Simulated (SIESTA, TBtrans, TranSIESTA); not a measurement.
# 1,2-ethanediamine between two Cu chains: electron transport, part 5 of 6

Wanted: T(E) and the current-voltage curve of 1,2-ethanediamine between two Cu chains. The current runs along the third cell vector; the first and last atoms are layers of the leads.

SIESTA 5.4.2, TranSIESTA 5.4.2 and TBtrans 5.4.2; LDA, numerical atomic orbitals (DZP), PseudoDojo norm-conserving files converted to PSML; Green functions with half-infinite leads (the session's first sound run).

So far, transmission at the Fermi level: step 4 (T(E) at 0 V) 0.0169; step 8 (bias 0.5 V) 0.0134; step 10 (bias 0.75 V) 0.0124; step 11 (bias 1 V) 0.0116; step 12 (bias 1.25 V) 0.0110.

**14. Transmission and current under bias, bias 1.5 V**

This step: LDA, numerical atomic orbitals (DZP), PseudoDojo norm-conserving files converted to PSML; open system by non-equilibrium Green functions (TBtrans 5.4.2).

The input, TBT.fdf:

```
TS.Voltage 1.5 eV
%block TBT.k
  1 0 0 0.0
  0 1 0 0.0
  0 0 1 0.0
%endblock TBT.k
%block TBT.Contour.line
  from -2.0125 eV to 2.0125 eV
  delta 0.025 eV
  method mid-rule
%endblock TBT.Contour.line
TBT.T.Bulk true
TBT.DOS.Gf true
TBT.T.Eig 3
TBT.Elecs.Eta 0.0001 eV
TBT.DOS.A true
TBT.Current.Orb true
%include DEV.fdf
```

Command:

```console
OMP_NUM_THREADS=1 mpirun -n 4 tbtrans TBT.fdf > main.tbt1.5.out
```

The program printed:

```text
[set-up: chosen lines alone; mixer, timer, moment and ruler lines and repeats of a warning are left out throughout]
                           *  WELCOME TO TBtrans  *
reinit: Reading from file TBT.fdf
reinit: System Label: DEV
tbt: Number of transport k-points = 1
tbt: Electronic temperature (reference)             =  300.0000 K
tbt: Voltage                                        =    1.5000 Volts
tbt:           >> Electrodes <<
tbt: >> Left
tbt:   Chemical shift                               =    0.750000 eV
tbt:   Electronic temperature                       =  300.000000 K
[...]
tbt:   Electronic temperature                       =  300.000000 K
tbt:   Electrode self-energy imaginary Eta          =  0.1000E-03 eV
ts:              >> TBtrans contour <<
 Left principal cell is perfect!
 Right principal cell is perfect!
Region (16): [A]-device
  [ 5 -- 20 ]
  [ 1 -- 4 ]
  [ 5 -- 6 ]
  [ 21 -- 24 ]
  [ 19 -- 20 ]
Region (4): [TRI] device region
tbt: [memory] sum of electrode and sparse: 1.521 MB
tbt: Estimated file size of DEV.TBT.nc: 11.586 MB
[...]
Currents (ensure entire Fermi function window):
Left -> Right, V [V] / I [A]:  1.50000     V / 0.696634E-06 A
Left -> Right, V [V] / P [W]:  1.50000     V / -.590026E-06 W
```

Run time: 3 s. Hardware: 4 MPI ranks of Intel Xeon Platinum 8375C at 2.90GHz (Ice Lake), shared host; peak memory 0.23 GiB.

One spin; bias 1.5 V. Table of transmission by energy, zero at the mean Fermi level:

| energy (eV) | transmission |
| --- | --- |
| -2.000 | 0.00638 |
| -1.900 | 0.00784 |
| -1.875 | 0.0464 |
| -1.800 | 0.00388 |
| -1.700 | 0.00293 |
| -1.600 | 0.00173 |
| -1.500 | 5.5e-4 |
| -1.400 | 0.00117 |
| -1.300 | 0.0189 |
| -1.200 | 0.230 |
| -1.175 | 0.272 |
| -1.100 | 0.0166 |
| -1.000 | 0.00864 |
| -0.900 | 0.0148 |
| -0.800 | 0.0218 |
| -0.700 | 0.0173 |
| -0.600 | 0.0167 |
| -0.500 | 0.0159 |
| -0.400 | 0.0151 |
| -0.300 | 0.0125 |
| -0.200 | 0.0115 |
| -0.100 | 0.0109 |
| 0.000 | 0.0104 |
| 0.100 | 0.0101 |
| 0.200 | 0.00988 |
| 0.300 | 0.00972 |
| 0.400 | 0.00959 |
| 0.500 | 0.00942 |
| 0.600 | 0.00905 |
| 0.700 | 0.0107 |
| 0.800 | 0.0107 |
| 0.900 | 0.0107 |
| 1.000 | 0.0108 |
| 1.100 | 0.0110 |
| 1.200 | 0.0114 |
| 1.300 | 0.0119 |
| 1.400 | 0.0126 |
| 1.500 | 0.0135 |
| 1.600 | 0.0148 |
| 1.700 | 0.0164 |
| 1.800 | 0.0187 |
| 1.900 | 0.0218 |
| 2.000 | 0.0261 |

The current is 1.39 μA for both spins, so I/V is 0.0120 G0. TBtrans prints one spin, half of that.

**15. The series together**

Results by setting:

```csv
bias (V),"current (A, both spins)"
0.25,2.98e-7
0.5,5.40e-7
0.75,7.52e-7
1,9.58e-7
1.25,1.19e-6
1.5,1.39e-6
```

The runs together. The transmission by energy, zero at the mean Fermi level:

```
energy (eV)     0.25      0.5     0.75        1     1.25      1.5
     -2.000  0.00306   0.0298  0.00149  0.00329  0.00560  0.00638
     -1.900   4.4e-4   1.4e-4  0.00336  0.00507  0.00581  0.00784
     -1.800   0.0458  0.00505  0.00339  0.00418  0.00618  0.00388
     -1.775   0.0505  0.00427  0.00277  0.00380   0.0203  0.00368
     -1.700   0.0556  0.00162   7.1e-4  0.00291  0.00255  0.00293
     -1.650    0.125   0.0102   1.5e-5   1.0e-3  0.00191  0.00235
     -1.600   0.0629   0.0732  0.00234   1.6e-4  0.00124  0.00173
     -1.550   0.0126    0.247   0.0167   7.6e-4   6.3e-4  0.00110
     -1.500  0.00233    0.106   0.0931  0.00439   3.1e-4   5.5e-4
     -1.450  0.00861  0.00566    0.273   0.0184   8.9e-4   3.4e-4
     -1.400   0.0152  0.00306    0.103   0.0750  0.00429  0.00117
     -1.350   0.0190  0.00809   0.0123    0.253   0.0172  0.00510
     -1.300   0.0213   0.0151  0.00330    0.113   0.0687   0.0189
     -1.200   0.0246   0.0196   0.0134  0.00369    0.120    0.230
     -1.175   0.0285   0.0202   0.0153  0.00575   0.0439    0.272
     -1.100   0.0212   0.0221   0.0185   0.0116  0.00421   0.0166
     -1.000   0.0220   0.0198   0.0211   0.0181   0.0124  0.00864
     -0.950   0.0204   0.0206    0.107   0.0195   0.0156   0.0126
     -0.900   0.0196   0.0213   0.0194   0.0210   0.0181   0.0148
     -0.850   0.0190   0.0203   0.0203   0.0890   0.0198   0.0153
     -0.800   0.0185   0.0195   0.0211   0.0197   0.0214   0.0218
     -0.700   0.0180   0.0188   0.0203   0.0215   0.0224   0.0173
     -0.600   0.0179   0.0185   0.0195   0.0207   0.0198   0.0167
     -0.500   0.0180   0.0185   0.0187   0.0180   0.0173   0.0159
     -0.400   0.0183   0.0183   0.0197   0.0152   0.0144   0.0151
     -0.300   0.0185   0.0204   0.0151   0.0137   0.0130   0.0125
     -0.200   0.0205   0.0156   0.0138   0.0128   0.0121   0.0115
     -0.100   0.0164   0.0143   0.0130   0.0121   0.0114   0.0109
      0.000   0.0143   0.0134   0.0124   0.0116   0.0110   0.0104
      0.100   0.0156   0.0125   0.0119   0.0112   0.0107   0.0101
      0.200   0.0131   0.0139   0.0113   0.0109   0.0104  0.00988
      0.300   0.0121   0.0123   0.0121   0.0104   0.0102  0.00972
      0.400   0.0115   0.0116   0.0118  0.00967  0.00995  0.00959
      0.500   0.0111   0.0111   0.0113   0.0114  0.00934  0.00942
      0.600   0.0108   0.0108   0.0109   0.0110   0.0114  0.00905
      0.700   0.0106   0.0107   0.0107   0.0108   0.0108   0.0107
      0.800   0.0106   0.0106   0.0106   0.0107   0.0107   0.0107
      0.900   0.0107   0.0107   0.0107   0.0107   0.0107   0.0107
      1.000   0.0108   0.0108   0.0108   0.0108   0.0108   0.0108
      1.100   0.0111   0.0111   0.0111   0.0111   0.0110   0.0110
      1.200   0.0116   0.0116   0.0115   0.0114   0.0114   0.0114
      1.300   0.0122   0.0121   0.0121   0.0120   0.0119   0.0119
      1.400   0.0130   0.0129   0.0129   0.0127   0.0126   0.0126
      1.500   0.0140   0.0140   0.0139   0.0137   0.0135   0.0135
      1.600   0.0154   0.0153   0.0152   0.0150   0.0148   0.0148
      1.700   0.0172   0.0171   0.0170   0.0168   0.0165   0.0164
      1.800   0.0197   0.0196   0.0194   0.0191   0.0188   0.0187
      1.900   0.0230   0.0229   0.0227   0.0224   0.0219   0.0218
      2.000   0.0277   0.0276   0.0273   0.0269   0.0263   0.0261
```

**16. Current against voltage**

This step: LDA, numerical atomic orbitals (DZP), PseudoDojo norm-conserving files converted to PSML; open system by non-equilibrium Green functions (SIESTA post-processed).

The currents of all voltages are gathered, beside the estimate that a fixed zero-bias T(E) would give.

Table of current through one cell, both spins by bias:

```
bias (V)  self-consistent (μA)  from the zero-bias transmission (μA)
   0.000                     0                                     0
   0.250                 0.298                                 0.342
   0.500                 0.540                                 0.654
   0.750                 0.752                                 0.952
   1.000                 0.958                                  1.24
   1.250                  1.19                                  1.51
   1.500                  1.39                                  1.79
```

**17. The electrode run with other settings**

This step: PBE0 asked for; the program keeps three quarters of PBE exchange and adds no exact exchange, numerical atomic orbitals (DZP), PseudoDojo norm-conserving files converted to PSML; periodic bulk run (SIESTA 5.4.2).

System of this step: principal layer of the lead. The cell holds 4 atoms: 4 Cu. Cell: a = 9.048 Å, b = 9.000 Å, c = 9.200 Å, α = 90.0°, β = 90.0°, γ = 90.0°. Vacuum lies along a and b. The structure's axis is c.

The input, ELEC.fdf:

```
SystemLabel ELEC
NumberOfAtoms 4
NumberOfSpecies 4
%block ChemicalSpeciesLabel
  1 29 Cu
  2 7 N
  3 1 H
  4 6 C
%endblock ChemicalSpeciesLabel
LatticeConstant 1.0 Ang
%block LatticeVectors
  9.047603 0.000000 0.000000
  0.000000 9.000000 0.000000
  0.000000 0.000000 9.200000
%endblock LatticeVectors
AtomicCoordinatesFormat Ang
%block AtomicCoordinatesAndAtomicSpecies
  4.523802 4.500000 1.150000 1
  4.523802 4.500000 3.450000 1
  4.523802 4.500000 5.750000 1
  4.523802 4.500000 8.050000 1
%endblock AtomicCoordinatesAndAtomicSpecies
XC.Functional GGA
XC.Authors PBE0
PAO.BasisSize DZP
PAO.EnergyShift 0.01 Ry
PAO.SplitNorm 0.15
Mesh.Cutoff 300 Ry
ElectronicTemperature 300 K
Spin non-polarized
MaxSCFIterations 60
SCF.MustConverge true
SCF.DM.Tolerance 0.0001
SCF.H.Tolerance 0.001 eV
SCF.Mixer.Method Pulay
SCF.Mixer.Weight 0.1
SCF.Mixer.History 10
WriteMullikenPop 1
%block kgrid.MonkhorstPack
  1 0 0 0.0
  0 1 0 0.0
  0 0 34 0.0
%endblock kgrid.MonkhorstPack
Diag.ParallelOverK true
TS.HS.Save true
```

Command:

```console
OMP_NUM_THREADS=1 mpirun -n 4 siesta ELEC.fdf > main.v0.lead.out
```

The program printed:

```text
[set-up: chosen lines alone; mixer, timer, moment and ruler lines and repeats of a warning are left out throughout]
                           *  WELCOME TO SIESTA  *
reinit: Reading from file ELEC.fdf
reinit: System Label: ELEC
Semicore shell(s) with  8 electrons included in the valence for Cu
%block PAO.Basis                 # Define Basis set
# WARNING: This information might be incomplete!
Cu                    5                    # Species label, number of l-shells
 n=3   0   1                         # n, l, Nzeta
   2.152
   1.000
 n=4   0   2                         # n, l, Nzeta
   6.317      4.543
   1.000      1.000
 n=3   1   1                         # n, l, Nzeta
   2.384
   1.000
 n=4   1   1                         # n, l, Nzeta
   6.317
   1.000
 n=3   2   2                         # n, l, Nzeta
   3.976      2.422
   1.000      1.000
N                     2                    # Species label, number of l-shells
 n=2   0   2                         # n, l, Nzeta
   3.944      2.617
   1.000      1.000
 n=2   1   2 P   1                   # n, l, Nzeta, Polarization, NzetaPol
   4.724      3.122
   1.000      1.000
H                     1                    # Species label, number of l-shells
 n=1   0   2 P   1                   # n, l, Nzeta, Polarization, NzetaPol
   5.201      3.508
   1.000      1.000
C                     2                    # Species label, number of l-shells
 n=2   0   2                         # n, l, Nzeta
   4.484      3.048
   1.000      1.000
 n=2   1   2 P   1                   # n, l, Nzeta, Polarization, NzetaPol
   5.360      3.637
   1.000      1.000
%endblock PAO.Basis
siesta: System type = chain
initatomlists: Number of atoms, orbitals, and projectors:      4    76    72
redata: Spin configuration                          = none
redata: Mesh Cutoff                                 =   300.0000 Ry
redata: Max. number of SCF Iter                     =       60
Total number of electrons:    76.000000
siesta: k-grid: Number of k-points = 18
Attempting to read DM from file... Failed...
InitMesh: MESH = 96 x 96 x 96 = 884736
InitMesh: Mesh cutoff (required, used) =   300.000   300.932 Ry
[...]
iscf     Eharris(eV)        E_KS(eV)     FreeEng(eV)     dDmax    Ef(eV) dHmax(eV)
   scf:    1   -17396.431746   -19201.761823   -19201.806839 12.828145  9.533746119.726505
   scf:    2   -20339.778210   -19896.561777   -19896.657116  9.659058  1.345809 47.696091
   scf:    3   -19987.256946   -20031.407372   -20031.411724  2.915857 -4.018881 10.514948
   scf:    4   -20039.648337   -20037.822111   -20037.860297  0.617209 -2.643472  1.164989
   scf:    5   -20037.773510   -20037.840527   -20037.876173  0.100606 -2.451591  0.758776
   scf:    6   -20035.605584   -20037.152471   -20037.208263  0.191179 -2.850510  3.449574
   scf:    7   -20034.354561   -20037.013813   -20037.103203  0.622973 -1.704643  3.697493
   scf:    8   -20037.922657   -20037.556723   -20037.645894  0.143634 -1.967259  1.932605
   scf:    9   -20034.581002   -20036.501943   -20036.523505  0.237114 -1.660119  4.974745
   scf:   10   -20036.535842   -20037.646713   -20037.678594  0.520898 -2.697919  2.507973
[... further lines left out ...]
   scf:   17   -20037.910582   -20037.918430   -20037.957725  0.012053 -2.342540  0.176469
   scf:   18   -20037.915996   -20037.917267   -20037.954657  0.001921 -2.348714  0.196568
   scf:   19   -20037.906549   -20037.912077   -20037.946951  0.005631 -2.347029  0.266834
   scf:   20   -20037.909186   -20037.910653   -20037.945201  0.004037 -2.350815  0.289615
   scf:   21   -20034.988364   -20036.928067   -20037.014099  0.231454 -1.816185  2.399441
   scf:   22   -20037.177750   -20037.056001   -20037.141708  0.020779 -1.884963  2.072133
   scf:   23   -20037.993441   -20037.619130   -20037.704505  0.093097 -2.288786  0.655252
   scf:   24   -20037.905118   -20037.920847   -20037.963147  0.136993 -2.352295  0.164229
   scf:   25   -20037.923227   -20037.922673   -20037.971364  0.008558 -2.343912  0.091317
   scf:   26   -20037.922695   -20037.922689   -20037.971880  0.000739 -2.343265  0.085851
   scf:   27   -20037.922402   -20037.922554   -20037.972025  0.001267 -2.340473  0.080341
   scf:   28   -20037.912496   -20037.919079   -20037.976693  0.013542 -2.334323  0.006426
   scf:   29   -20037.903074   -20037.911928   -20037.974763  0.010151 -2.328744  0.050234
   scf:   30   -20037.920029   -20037.916256   -20037.976377  0.005574 -2.329125  0.032352
   scf:   31   -20037.921515   -20037.919070   -20037.976677  0.004750 -2.332376  0.015836
   scf:   32   -20037.918261   -20037.918670   -20037.976697  0.000761 -2.332085  0.011750
   scf:   33   -20037.915622   -20037.917207   -20037.976574  0.002559 -2.332456  0.013113
   scf:   34   -20037.921185   -20037.919313   -20037.976667  0.003737 -2.334077  0.006971
   scf:   35   -20037.920675   -20037.920012   -20037.976531  0.001492 -2.334791  0.015018
   scf:   36   -20037.917305   -20037.918716   -20037.976704  0.002616 -2.333593  0.000999
   scf:   37   -20037.918300   -20037.918509   -20037.976704  0.000375 -2.333452  0.001093
   scf:   38   -20037.919003   -20037.918758   -20037.976703  0.000448 -2.333636  0.001329
   scf:   39   -20037.918491   -20037.918625   -20037.976705  0.000238 -2.333568  0.000040
   scf:   40   -20037.918620   -20037.918623   -20037.976705  0.000006 -2.333567  0.000024
SCF Convergence by DM+H criterion
max |DM_out - DM_in|         :     0.0000060221
max |H_out - H_in|      (eV) :     0.0000240870
SCF cycle converged after 40 iterations
[...]
siesta: E_KS(eV) =           -20037.9186
[...]
Max    0.000011    constrained
[...]
siesta: Final energy (eV):
siesta:  Band Struct. =   -2677.643216
siesta:       Kinetic =    9268.871585
siesta:       Hartree =   16964.670775
siesta:         Edftu =       0.000000
siesta:       Eso     =       0.000000
siesta:    Ext. field =       0.000000
siesta:         Exch. =   -1785.595025
siesta:         Corr. =    -122.331051
siesta:     Bulk bias =       0.000000
siesta:   Exch.-corr. =   -1907.926077
siesta:  Ion-electron =  -43912.646301
siesta:       Ion-ion =    -450.888605
siesta:       Ekinion =       0.000000
siesta: D3 dispersion =       0.000000
siesta:         Total =  -20037.918623
siesta:         Fermi =      -2.333567
[...]
WARNING: BASIS_ENTHALPY and BASIS_HARRIS_ENTHALPY files are deprecated. They will be removed in future releases.
[...]
Mulliken Atomic Populations:
Atom #   charge [q] valence [e]  Species
     1     0.000000   19.000000  Cu
     2     0.000000   19.000000  Cu
     3    -0.000000   19.000000  Cu
     4    -0.000000   19.000000  Cu
--------------------
 Total    -0.000000
[...]
Job completed
Job completed
```

The job ended after 16 s (4 MPI ranks; peak memory 0.81 GiB).

The run finished. A setting was moved off its sound value on purpose, so it serves as a test and not as the result.

The fault put into the input: a hybrid functional that the program lacks (xc = "PBE0").

The program accepts the name PBE0 as a GGA: it keeps three quarters of PBE's exchange and adds no exact exchange, so the exchange is simply too weak. A semilocal functional has to be chosen.

(Continued in part 6 of 6.)

[Logs are printed without paths, hosts, clocks, repeated set-up lines and the standing remarks that a program may print on its own settings, such as how far it seeks lower states.]

[Hosts, paths, dates, database ids (printed as entryN), source tags and the programs' standing remarks are cut or masked in the printed files.]

[The hand estimate by Mott's formula is printed only where it lies within 25 % of the full integral.]
